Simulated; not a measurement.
# SnCl2 monolayer (1T): phonon inputs changed

Which inputs matter for the phonons of SnCl2 monolayer (1T), and which break the run?

Method: DFT PBE, scalar-relativistic, plane waves, PAW.

**1. The structure**

The cell holds 3 atoms: 1 Sn and 2 Cl. Its edges and angles: a = 4.297 Å, b = 4.297 Å, c = 29.200 Å, α = 90.0°, β = 90.0°, γ = 120.0°. Vacuum lies along c.

**2. Modes at Γ**

The cell comes from relaxations at this level that are not shown. The zone centre comes first: it holds the modes that light can see, as far as symmetry allows. The response to a homogeneous field gives the Born charges and the dielectric tensor, and its change with displacement the Raman tensors.

Contents of input.yaml:

```yaml
crystal:
  lattice:
    - [4.2967131704, 0.0, 0.0]
    - [-2.1483565852, 3.7210627583, 0.0]
    - [0.0, 0.0, 29.2]
  atoms:
    - { symbol: Sn, position: [0.0, 0.0, 0.3424657534] }
    - { symbol: Cl, position: [0.3333333333, 0.6666666667, 0.3934003927] }
    - { symbol: Cl, position: [0.6666666667, 0.3333333333, 0.2915311141] }
  periodic: [true, true, false]
kpoints:
  mp_grid: { grid: [9, 9, 1] }
hamiltonian:
  xc: pbe
scf:
  occupations: { method: fixed }
output:
  eigenvalues: true
phonons:
  method: dfpt
  dielectric: true
  raman: true
```

On the command line:

```
$ dft run input.yaml --threads 8 --pin off --max-ram 14336MiB --backend cpu --events-out ev --progress --plain --runs-dir out
```

Numbers of over 12 decimals in the logs are rounded to 6 here.

The program printed:

```text
Warning: phonons.dielectric: true without phonons.rigid_motions: the static dielectric tensor ε⁰ will be withheld (ε∞, Z* and the rows of modes are given); for a crystal or a slab, whose only rigid motions are the translations, set phonons.rigid_motions: translations
Warning: crystal.symmetry: narrowed to the stabiliser of the run's FFT grids — unitary ops 12 → 6. A phonons.method: dfpt run fills in the rows of the dynamical matrix that it does not solve by its symmetry operations, which is exact only for operations that map its FFT grids onto themselves: filled in by any other, the frequencies could depend on the order in which like atoms are typed, or, by more than the grids' own error, on where the crystal sits among the grids' points. Excluded: 6 operations. The run can therefore solve more perturbations, solve them on more k-points, or both, and cost more. [rest of the remark cut]
Engine: dft, aarch64-unknown-linux-gnu
Pseudopotentials: kind: paw
Pseudopotential: Sn, paw, valence charge 14, recommended cutoff 420 eV (normal), Sn.paw
Pseudopotential: Cl, paw, valence charge 7, recommended cutoff 420 eV (normal), Cl.paw
Functional definition: PBE
  parameter kappa = 0.804
  parameter beta = 0.066725
  exchange = pbe_x(kappa = kappa, mu = beta*pi^2/3)
  correlation = pbe_c(beta = beta)
Crystal: 3 atoms, lattice volume = 466.860 Å³
Basis set: ecut = 420 eV, 9067 PW (Γ), exchange–correlation on 60×60×400 points (8 copies of the dense FFT grid, shifted against one another)
Bands: 18, of which v1, the nominal top of the filled ones, is band 14 counted from 1 (13 counted from 0)
Symmetry: 12 space group operations
k-points: 25 of 81 (irreducible under 2 space group operations, time reversal used)
Non-local potential: Sn, projectors of the file, l = 0: 2, l = 1: 2, l = 2: 2, l = 3: 2
Non-local potential: Cl, projectors of the file, l = 0: 2, l = 1: 2, l = 2: 2
PAW form: soft (Blöchl's): semilocal exchange-correlation on the pseudo side does not see the compensation charge
PAW one-centre angular grid: Sn, 590 points (default); XC on 64 Gauss nodes
PAW one-centre angular grid: Cl, 110 points (default); XC on 64 Gauss nodes
Initial density: superposition of atomic densities (neutral atoms: chi_scale 0, normalization atom), corrected by the library's trained network
Initial wavefunctions: pseudopotential atomic-orbital guess
Functional: x = pbe(κ = 0.804, μ = 0.219515), c = pbe(β = 0.066725)
SCF iter   1: F=—  HF=-8186.150343 eV  |F-HF|=—  |Δ(HF+E_count)|=         —  Δρ=3.55e-4  dr2=2.03e-3  ethr=1.77e-3  ⟨swp⟩=6.1  Hψ=2278  notcnv=0  defer=42
preconditioner: auto → Resta (q_TF=auto, 1.707 Å⁻¹)  ε∞=1.5  [insulator: Δε(μ)=2.379 eV  Ē_g=10.042 eV  n_scr=32 (ndim 8)  ℏωp=7.3 eV  f_vac=0.779  ε∞_Penn≈1.5  vacuum switching on, ρ_ref=7.3e-3 e/Å³]
SCF iter   2: F=—  HF=-8186.149587 eV  |F-HF|=—  |Δ(HF+E_count)|=   7.56e-4  Δρ=2.37e-4  dr2=3.12e-4  ethr=7.25e-6  ⟨swp⟩=3.5  Hψ=1329  notcnv=0  defer=48
SCF iter   3: F=—  HF=-8186.149711 eV  |F-HF|=—  |Δ(HF+E_count)|=   1.23e-4  Δρ=7.07e-5  dr2=3.97e-5  ethr=1.12e-6  ⟨swp⟩=3.0  Hψ=916  notcnv=0  defer=49
SCF iter   4: F=—  HF=-8186.149742 eV  |F-HF|=—  |Δ(HF+E_count)|=   3.18e-5  Δρ=2.32e-5  dr2=3.95e-6  ethr=1.42e-7  ⟨swp⟩=3.3  Hψ=916  notcnv=0  defer=48
SCF iter   5: F=—  HF=-8186.149746 eV  |F-HF|=—  |Δ(HF+E_count)|=   3.84e-6  Δρ=9.57e-6  dr2=3.36e-7  ethr=1.41e-8  ⟨swp⟩=2.3  Hψ=686  notcnv=0  defer=48
SCF iter   6: F=—  HF=-8186.149573 eV  |F-HF|=—  |Δ(HF+E_count)|=   1.74e-4  Δρ=2.44e-6  dr2=2.51e-8  ethr=1.20e-9  ⟨swp⟩=2.8  Hψ=938  notcnv=0  defer=47
SCF iter   7: F=—  HF=-8186.149573 eV  |F-HF|=—  |Δ(HF+E_count)|=   1.51e-8  Δρ=4.57e-7  dr2=7.38e-10  ethr=8.96e-11  ⟨swp⟩=2.4  Hψ=698  notcnv=0  defer=47
SCF iter   8: F=-8186.149573 eV  HF=-8186.149573 eV  |F-HF|=2.73e-11  |Δ(HF+E_count)|=   1.83e-9  Δρ=1.20e-7  dr2=6.13e-11  ethr=1.00e-12  ⟨swp⟩=24.9  Hψ=4865  notcnv=0
SCF 1 converged in 8 iterations: F = -8186.149573 eV  dr2 = 6.13e-11
  greatest PAW one-centre occupation: 0.993 electrons in one spin orbital (limit 2), on the Sn atom at site 0 (counted from 0), in its partial waves of l = 2
NSCF: frozen V_eff on 2 k-points
DFPT response loops at Γ: preconditioner auto → none (the input reference at scf.mixing.eps_inf says where Resta's filter doesn't serve); β = 0.50; Broyden in place of MSR1
── the response to a field inside a basis, on 10×10×1 k-points: an SCF that follows is theirs, and a resumed run solves both again ──
Bands: 15, of which v1, the nominal top of the filled ones, is band 14 counted from 1 (13 counted from 0)
k-points: 30 of 100 (irreducible under 2 space group operations, time reversal used)
Initial density: handed on by an earlier stage of this run
Initial wavefunctions: pseudopotential atomic-orbital guess (no wavefunctions were taken with the density)
Eigensolver: Dense (30 Hₖ)
SCF iter   1: F=—  HF=-8186.146038 eV  |F-HF|=—  |Δ(HF+E_count)|=         —  Δρ=3.82e-5  dr2=1.37e-6  ethr=1.00e-1
preconditioner: auto → Resta (q_TF=auto, 1.707 Å⁻¹)  ε∞=1.7  [insulator: Δε(μ)=2.441 eV  Ē_g=8.516 eV  n_scr=32 (ndim 8)  ℏωp=7.3 eV  f_vac=0.782  ε∞_Penn≈1.7  vacuum switching on, ρ_ref=5.3e-3 e/Å³]
SCF iter   2: F=—  HF=-8186.146040 eV  |F-HF|=—  |Δ(HF+E_count)|=   1.63e-6  Δρ=1.91e-5  dr2=3.65e-7  ethr=4.90e-9
SCF iter   3: F=—  HF=-8186.146040 eV  |F-HF|=—  |Δ(HF+E_count)|=   6.57e-7  Δρ=2.85e-6  dr2=5.16e-8  ethr=1.30e-9
SCF iter   4: F=—  HF=-8186.146040 eV  |F-HF|=—  |Δ(HF+E_count)|=   9.82e-9  Δρ=4.00e-7  dr2=5.88e-10  ethr=1.84e-10
SCF iter   5: F=-8186.146040 eV  HF=-8186.146040 eV  |F-HF|=2.73e-11  |Δ(HF+E_count)|=  3.83e-10  Δρ=9.89e-8  dr2=3.42e-11  ethr=2.10e-12
SCF 1 converged in 5 iterations: F = -8186.146040 eV  dr2 = 3.42e-11
DFPT response loops at Γ: mixed as the last ones told, above
DFPT response loops at Γ: mixed as the last ones told, above
DFPT response loops at Γ: mixed as the last ones told, above
SCF converged after 8 iterations
Free energy (F): -8186.149573 eV
Harris-Foulkes:  -8186.149573 eV  (|F-HF|=2.73e-11)
Internal energy: -8186.149573 eV  (E = F + TS)
E sigma→0 (E₀):  -8186.149573 eV
Fermi energy:    -6.780966 eV
--- Per-component energies (eV) ---
  E_band       = -486.959314
  E_kinetic    = 504.383178
  E_local      = -28003.954187  (includes V_loc(G=0)·N_el)
  E_nonlocal   = 23.552682
  E_hartree    = 13833.705908
  E_xc         = -597.132551
  E_vxc        = -339.595091  (∫ρ·V_xc dr)
  E_paw        = -5448.549217  (= ΣΔE_a)
  E_vpaw       = -338.757784  (= ΣTr[D̂ρ^β])
  E_aug_tail   = 0.000182  (compensation charges beyond the density's cutoff)
  E_ewald      = 11501.844431
  E_smearing   = -0.000000  (= −TS)
  E_closure    = 0.000000  (closes the sum)
  Σ components = -8186.149573   (vs F -8186.149573, Δ=0.00e0)
--- Band table (eV; the first three rows and the last of 25) ---
  k-point 0: bands = [... 10 lower, -8.7161, -8.7161, -8.4429, -7.5672, -4.4053, -2.7212, -2.7212, -0.5108]
  k-point 1: bands = [... 10 lower, -8.7877, -8.6279, -8.4350, -7.3679, -4.1355, -2.8525, -2.6112, -0.3187]
  k-point 2: bands = [... 10 lower, -8.9765, -8.5848, -8.4376, -7.1192, -3.7019, -2.7835, -2.3562, 0.0205]
  k-point 24: bands = [... 10 lower, -9.1807, -8.6852, -8.4117, -6.9090, -2.8655, -2.6809, -1.9773, 0.7707]
--- Phonons (Γ-DFPT): 6 representative perturbations + reference, on 25 of 81 k-points (Σ response iterations 30) ---
  ASR residual: 4.349e-4 → 0.000e0 eV/Å²; symmetrization residual: 2.080e-5 eV/Å²
  The last average, over the group as it would stand without the narrowing to the FFT grids, took up to 7.723e-6 eV/Å² of the zone centre's force constants
  ASR residual per site (eV/Å²): 4.35e-4 4.19e-5 2.87e-5
  Γ frequencies (cm⁻¹): 0.00 0.00 0.00 35.22 35.22 137.49 137.49 164.67 194.90
  ε∞ (high-frequency dielectric tensor):
        1.734835     0.000000     0.000000
        0.000000     1.734835     0.000000
        0.000000    -0.000000     1.138664
  α∞ (the layer's polarisability for a field applied outside it; Å, Gaussian; ε∞ is over the cell's 29.200 Å):
        1.707508     0.000000     0.000000
        0.000000     1.707508     0.000000
        0.000000    -0.000000     0.322208
  ε⁰ (static dielectric tensor): not given — the deck does not say what the cell's rigid motions are, and on a molecule in a box or a wire the rigid rotations would enter the sum over the modes at Γ. For a crystal or a slab, whose only rigid motions are the translations, set phonons.rigid_motions: translations.
  Born effective charges Z* (e; rows j = field, columns β = displacement):
    site 0:
         4.15499    0.00000    0.00000
         0.00000    4.15499   -0.00000
         0.00000    0.00000    0.52319
    site 1:
        -2.07750    0.00000    0.00000
         0.00000   -2.07750    0.00000
         0.00000    0.00000   -0.26160
    site 2:
        -2.07750    0.00000    0.00000
         0.00000   -2.07750    0.00000
         0.00000    0.00000   -0.26160
  Z* charge neutrality: 1.620e-5 e pre-enforcement
  k-mesh period / interband length: 38.7 Å / 1.50 Å = 25.79 at k = (0.0000, 0.0000, 0.0000), direct gap 3.162 eV — 14 or more, which is no proof of convergence; an axis of the mesh has one division: compare the results on two meshes, or along an axis of vacuum in a longer cell
  Raman tensors (in the event stream and the table raman_tensors.tsv): an entry may err by 1.6e-2 Å², one of the second-order susceptibility by 1.8e-20 pm/V (basis, points and sum rule); their sum over the sites missed zero by 8.882e-16 Å² ahead of its enforcement
  optical modes at Γ without the LO–TO term, one row a degenerate level:
      ω (cm⁻¹)  modes    IR ((D/Å)²/amu)  static Raman (Å⁴/amu)  depolarisation
         35.22      2            17.9457                 0.0000               —
        137.49      2             0.0000                22.8254           0.750
        164.67      1             0.0000                 5.5893           0.012
        194.90      1             0.1423                 0.0000               —
```

Elapsed: 2.2 min, on 8 threads of Arm Neoverse V2, shared host; peak memory 3.2 GiB; 16 min of CPU time.

Numbers from this step:

* gap on the k-mesh: 2.376 eV
* sum-rule residual before enforcement: 4.35e-4 eV/Å²
* miss of the charge sum rule: 1.62e-5 e
* point group: -3m
* area per atom: 5.329 Å²
* highest optical mode at the zone centre (no LO-TO term): 194.9 cm⁻¹
* lowest optical zone-centre mode: 35.22 cm⁻¹
* largest Born charge (third of the trace): 2.944 e

Without the LO-TO term. Patterns of degenerate modes are one choice out of their space. The modes at Γ (shares of kinetic energy by element, %):

| mode | frequency (cm⁻¹) | symmetry | Sn % | Cl % |
| --- | --- | --- | --- | --- |
| 1 | 0.0 | acoustic | 63 | 37 |
| 2 | 0.0 | acoustic | 63 | 37 |
| 3 | 0.0 | acoustic | 63 | 37 |
| 4 | 35.2 | Eu | 37 | 63 |
| 5 | 35.2 | Eu | 37 | 63 |
| 6 | 137.5 | Eg | 0 | 100 |
| 7 | 137.5 | Eg | 0 | 100 |
| 8 | 164.7 | A1g | 0 | 100 |
| 9 | 194.9 | A2u | 37 | 63 |

Displacements in mode 5 (35.2 cm⁻¹), the largest set to 1:
```
Sn1  0.00  0.60  0.00
Cl2  0.00 -1.00  0.00
Cl3  0.00 -1.00  0.00
```

Displacements in mode 6 (137.5 cm⁻¹), the largest set to 1:
```
Sn1  0.00  0.00  0.00
Cl2  0.00  1.00  0.00
Cl3  0.00 -1.00  0.00
```

Before it was imposed, the acoustic sum rule was missed by 4.3e-4 eV/Å² and the charge sum rule by 1.6e-5 e. Small misses are needed for a sound result but don't prove that mesh and cutoff are converged. The lowest optical mode is real, 35.2 cm⁻¹.

**3. Phonons on a q mesh**

Stability and thermal properties need the whole zone. Linear response on a 3×3×1 q mesh gives force constants as far as a supercell of that size would, and the tensors from the zone-centre run are typed in so that the long-range dipole term is interpolated apart.

input.yaml, the sections that differ from step 2:

```yaml
phonons:
  method: dfpt
  qmesh: [3, 3, 1]
  temperatures: { t_max: 1000, t_step: 50 }
  qpath:
    path:
      - [0.0, 0.0, 0.0]
      - [0.5, 0.0, 0.0]
      - [0.33333333, 0.33333333, 0.0]
      - [0.0, 0.0, 0.0]
    npoints: 10
  isolated: true
  non_analytic_term:
    high_frequency_dielectric_tensor: [[1.7348, 0.0, 0.0], [0.0, 1.7348, 0.0], [0.0, 0.0, 1.1387]]
    born_effective_charges:
      - { species: Sn, tensor: [[4.155, 0.0, 0.0], [0.0, 4.155, 0.0], [0.0, 0.0, 0.5232]] }
      - { species: Cl, tensor: [[-2.0775, 0.0, 0.0], [0.0, -2.0775, 0.0], [0.0, 0.0, -0.2616]] }
      - { species: Cl, tensor: [[-2.0775, 0.0, 0.0], [0.0, -2.0775, 0.0], [0.0, 0.0, -0.2616]] }
    source: "zone-centre run at this cell"
# crystal, kpoints, hamiltonian, scf, output: as in step 2
```

The program printed:

```text
Warning: phonons: the dynamical matrix that this run interpolates holds no multipole term above the dipole-dipole one, and a site of this crystal is no centre of inversion, so its interpolated transverse optical and acoustic branches and sound speeds can stay off near Gamma, and the density of states and the thermodynamics with them. What a run solves at a wave vector of phonons.qpoints, Gamma apart, where the deck admits one, is free of this, and under fd what a larger phonons.supercell samples
[...]
Crystal: 3 atoms, lattice volume = 466.860 Å³
Basis set: ecut = 420 eV, 9067 PW (Γ), exchange–correlation on 60×60×400 points (8 copies of the dense FFT grid, shifted against one another)
Bands: 18, of which v1, the nominal top of the filled ones, is band 14 counted from 1 (13 counted from 0)
Symmetry: 12 space group operations
k-points: 12 of 81 (irreducible under 6 space group operations, time reversal used)
[...]
SCF iter   1: F=—  HF=-8186.150261 eV  |F-HF|=—  |Δ(HF+E_count)|=         —  Δρ=3.57e-4  dr2=2.03e-3  ethr=1.77e-3  ⟨swp⟩=6.2  Hψ=1087  notcnv=0  defer=21
[...]
SCF iter   9: F=-8186.149573 eV  HF=-8186.149573 eV  |F-HF|=1.18e-11  |Δ(HF+E_count)|=  3.91e-11  Δρ=9.32e-9  dr2=5.11e-13  ethr=1.00e-12  ⟨swp⟩=23.0  Hψ=2041  notcnv=0
SCF 1 converged in 9 iterations: F = -8186.149573 eV  dr2 = 5.11e-13
[...]
NSCF: frozen V_eff on 12 k-points
[...]
DFPT response loops at q = (0, 0, 0) (fractional): preconditioner auto → none (the input reference at scf.mixing.eps_inf says where Resta's filter doesn't serve); β = 0.50; Broyden in place of MSR1
[...]
SCF converged after 9 iterations
Free energy (F): -8186.149573 eV
[...]
Internal energy: -8186.149573 eV  (E = F + TS)
E sigma→0 (E₀):  -8186.149573 eV
Fermi energy:    -6.780967 eV
[...]
--- Band table (eV; the first three rows and the last of 12) ---
  k-point 0: bands = [... 10 lower, -8.7161, -8.7161, -8.4429, -7.5672, -4.4053, -2.7212, -2.7212, -0.5108]
  k-point 1: bands = [... 10 lower, -8.7877, -8.6279, -8.4350, -7.3679, -4.1355, -2.8525, -2.6112, -0.3187]
  k-point 2: bands = [... 10 lower, -8.9765, -8.5848, -8.4376, -7.1192, -3.7019, -2.7835, -2.3562, 0.0205]
  k-point 11: bands = [... 10 lower, -9.5790, -8.5198, -8.5198, -6.7810, -2.3281, -2.3281, -2.1789, 1.2068]
--- Phonons (Γ-DFPT): 6 representative perturbations + reference (Σ response iterations 24) ---
  ASR residual: 4.461e-5 → 0.000e0 eV/Å²; symmetrization residual: 2.617e-5 eV/Å²
[...]
ASR residual per site (eV/Å²): 4.46e-5 2.01e-5 7.41e-6
  Γ frequencies (cm⁻¹): 0.00 0.00 0.00 35.22 35.22 137.49 137.49 164.67 194.90
--- Phonons (arbitrary-q DFPT): 3 irreducible q on the 3×3×1 mesh ---
  q = [0.0000, 0.0000, 0.0000] (star 1, of the zone-centre solve; hermiticity 8.44e-6, symmetrization 6.02e-12, taken by the last average 9.78e-7): -0.00 0.00 0.00 35.22 35.22 137.49 137.49 164.67 194.90
  q = [0.0000, 0.3333, 0.0000] (star 6, 9 solved perturbations on 45 of 81 k-point pairs; hermiticity 5.41e-6, symmetrization 4.83e-10, taken by the last average 8.69e-7): -38.64 -28.01 44.63 62.46 73.18 126.85 150.19 163.34 190.45
  q = [0.3333, 0.3333, 0.0000] (star 2, 6 solved perturbations in 192 linear systems a pass and spin channel, the states on 45 of 81 k-point pairs; hermiticity 1.18e-5, symmetrization 1.23e-6, taken by the last average 2.74e-6): -69.95 46.86 78.73 78.73 88.72 88.72 147.68 147.68 178.30
  sum rule: each row above includes the acoustic sum rule's correction from the zone centre's row sums; it moved no ω² by more than (0.39 cm⁻¹)²
  mesh force constants: q→R imaginary residual 0.00e0; ASR residual 4.461e-5 → 0.000e0 eV/Å²; symmetrization residual 1.332e-15 eV/Å²
  interpolated dispersion: 31 rows × 9 modes
  density of states and harmonic sums: on the 18×18×1 q-mesh, interpolated from the force constants of a 3×3×1 supercell (with the dipole–dipole term of supplied tensors)
  largest difference from the sums on the solved wave vectors: F 2.67e-1 eV, S 3.47e-4 and C_V 8.00e-5 eV/K
  zero-point energy: 0.052337 eV/cell   skipped modes (ω ≤ 0): 37, of them read as no rigid motion or as one in doubt: 34 (9.506e-1 modes/cell left out, lowest -75.10 cm⁻¹)   left out of the sums: 1.07e-1 of the cell's modes: C_V's classical limit lies that fraction below 3 k_B per atom; for a crystal, a wire or a layer, F and S can be off by more, and a phonons.interpolated_qmesh denser along its periods is the remedy for the sampling
```

The job ended after 95 s (8 threads; peak memory 1.9 GiB; 12 min of CPU time).

This step gave:

* sum-rule residual before enforcement: 4.46e-5 eV/Å²
* lowest frequency on the path: -75.10 cm⁻¹
* highest frequency on the path or at a solved wavevector: 194.9 cm⁻¹
* lowest mode on the q mesh (acoustic modes at Γ apart): -69.95 cm⁻¹

Frequencies (cm⁻¹) solved at each irreducible wavevector; negative means imaginary. Frequencies by wavevector, by row:

| q in reciprocal lattice units | star | mode 1 | mode 2 | mode 3 | mode 4 | mode 5 | mode 6 | mode 7 | mode 8 | mode 9 |
| --- | --- | --- | --- | --- | --- | --- | --- | --- | --- | --- |
| 0 0 0 | 1 | 0 | 0 | 0 | 35.2 | 35.2 | 137.5 | 137.5 | 164.7 | 194.9 |
| 0 0.3333 0 | 6 | -38.6 | -28 | 44.6 | 62.5 | 73.2 | 126.8 | 150.2 | 163.3 | 190.4 |
| 0.3333 0.3333 0 | 2 | -70 | 46.9 | 78.7 | 78.7 | 88.7 | 88.7 | 147.7 | 147.7 | 178.3 |

Symmetry leaves 3 wavevectors to solve. The lowest mode among them, the acoustic zeros apart, lies at q = (0.333, 0.333, 0) and is imaginary, 70.0i cm⁻¹, so the energy falls along it. Between them the interpolated path dips to 75i cm⁻¹.

**4. Test: a supercell key**

The change under test: a supercell key. Against the base run the input also has no typed dielectric and Born tensors, no q mesh and a cap on SCF iterations.

input.yaml, the sections that differ from step 3:

```yaml
scf:
  occupations: { method: fixed }
  max_iter: 70
phonons:
  method: dfpt
  supercell: [2, 2, 2]
# crystal, kpoints, hamiltonian, output: as in step 3
```

The program printed:

```text
Error: invalid value for `phonons.supercell`: set with method: dfpt — a finite-displacement knob: the key is read under method: fd alone, which displaces atoms in that supercell; dfpt displaces nothing. How far the force constants reach is set under fd by supercell's repeats or qmesh's divisions, and under dfpt by the divisions of qmesh, the mesh of wave vectors that it solves, the costly one; without qmesh dfpt forms no density of states and no thermodynamic sums. Remove supercell
```

The job ended after 0.01 s (8 threads; peak memory 0.14 GiB).

The program refused the input before any cycle.

The program's message: “Error: invalid value for `phonons.supercell`: set with method: dfpt — a finite-displacement knob: the key is read under method: fd alone, which displaces atoms in that supercell; dfpt displaces nothin …”

The fault put into the input: a supercell asked of linear response.

(Continued in part 2 of 2.)

[Logs are printed without paths, hosts, clocks, repeated set-up lines and the standing remarks that a program may print on its own settings, such as how far it seeks lower states.]

[Hosts, paths, dates, database ids (printed as entryN), source tags and the programs' standing remarks are cut or masked in the printed files.]
